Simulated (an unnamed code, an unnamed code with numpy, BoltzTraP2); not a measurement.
Records of electronic-structure calculations.

```
! title: What limits the mobility in KScTe2 (invented, CuAu-ordered zincblende type)
! method: DFT LDA, scalar-relativistic, plane waves, PAW
! program: the unnamed code and the unnamed code with numpy post-processing
! settings of one run: cutoff 420 eV, 6×6×4 k-mesh, fixed occupations
! cost: 3 runs, 4.3 min in all on 2 threads of Arm Neoverse V2, shared host (the runs of this entry)
! notes: The structure was built from a prototype and need not be the compound’s stable phase. The continuum model cannot tell whether a carrier traps itself on a few atoms, as holes do in many halides and oxides. These are closed-form models on parabolic, isotropic bands, good for trends. They leave out intervalley, optical deformation and piezoelectric scattering, so where polar coupling is weak the mobilities can be several times too high, for holes up to ten times. Semilocal functionals usually give gaps that are too small, and light masses that are too light along with them. Spin–orbit coupling is left out, which can shift and split bands of the heavier elements. [rest of the remark cut]
! electron polaron: α = 3.2, binding 89.4 meV, Hellwarth mobility (polar modes) 2.77 cm²/Vs at 300 K
! hole polaron: α = 4.62, binding 133 meV, Hellwarth mobility (polar modes) 1.16 cm²/Vs at 300 K
CELL_PARAMETERS angstrom
4.52151 0.00000 0.00000
0.00000 4.52151 0.00000
0.00000 0.00000 7.97545
ATOMIC_POSITIONS crystal
K 0.00000 0.00000 0.00000
Sc 0.50000 0.50000 0.50000
Te 0.00000 0.50000 0.30578
Te 0.50000 0.00000 0.69422
```

[Launcher and loader lines and one remark on files are left out of these logs.]

[Logs are printed without paths, hosts, clocks, repeated set-up lines and the standing remarks that a program may print on its own settings, such as how far it seeks lower states.]

[Hosts, paths, dates, database ids (printed as entryN), source tags and the programs' standing remarks are cut or masked in the printed files.]
